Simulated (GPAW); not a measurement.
# Calculated records

```cif
data_sn12bn
_symmetry_space_group_name_H-M 'P 1'
_symmetry_Int_Tables_number 1
_cell_length_a 9.0000
_cell_length_b 9.0000
_cell_length_c 35.6106
_cell_angle_alpha 90.000
_cell_angle_beta 90.000
_cell_angle_gamma 90.000
_cell_volume 2884.46
loop_
_atom_site_label
_atom_site_type_symbol
_atom_site_fract_x
_atom_site_fract_y
_atom_site_fract_z
_atom_site_occupancy
Sn1 Sn 0.50000 0.50000 0.03861 1
Sn2 Sn 0.50000 0.50000 0.11584 1
Sn3 Sn 0.50000 0.50000 0.19306 1
Sn4 Sn 0.50000 0.50000 0.27028 1
Sn5 Sn 0.50000 0.50000 0.34751 1
Sn6 Sn 0.50000 0.50000 0.42075 1
B7 B 0.50000 0.50000 0.48050 1
N8 N 0.50000 0.50000 0.51689 1
Sn9 Sn 0.50000 0.50000 0.57335 1
Sn10 Sn 0.50000 0.50000 0.65249 1
Sn11 Sn 0.50000 0.50000 0.72972 1
Sn12 Sn 0.50000 0.50000 0.80694 1
Sn13 Sn 0.50000 0.50000 0.88416 1
Sn14 Sn 0.50000 0.50000 0.96139 1
_calc_subject 'Geometry or basis: what sets the conductance of BN in line between two Sn chains'
_calc_method 'GPAW LCAO, PAW setups; Landauer transmission from Green's functions with principal layers (ASE), zero bias (and 2 further levels or steps)'
_calc_program 'GPAW 26.7.0'
_calc_settings_of_one_run 'DZP basis, PBE, grid spacing 0.18 Å, smearing width 0.1 eV, energies (-2, 2, 0.025) eV, broadening 0.0001 eV, 1×1×2 SCF mesh, 14 k-points along the leads, period 8.25 Å, temperature 300 K, bias (0.1, 0.2, 0.5, 1, 1.5, 2) V'
_calc_cost '7 runs, 17 min in all on 1 thread of Arm Neoverse V1, shared host (the runs of this entry)'
_calc_notes 'The leads kept an estimated spacing and the cell its length, so the junction may be under some tension or compression. The geometry comes from the orbital basis, which tends to overbind, and kept the symmetry of the start, so a structure of lower symmetry may lie lower. Spin-orbit coupling is left out, which matters for the heavy atoms here. The currents use the zero-bias T(E) throughout, which holds only while the bias is small against the distance to the nearest feature.'
_calc_conductance '1.28 G₀'
_calc_transmission_at_the_fermi_level_mean_of_the_spins '1.29'
_calc_thermopower 'about 0 (under 1.5 μV/K)'
```

[Logs are printed without paths, hosts, clocks, repeated set-up lines and the standing remarks that a program may print on its own settings, such as how far it seeks lower states.]

[Hosts, paths, dates, database ids (printed as entryN), source tags and the programs' standing remarks are cut or masked in the printed files.]
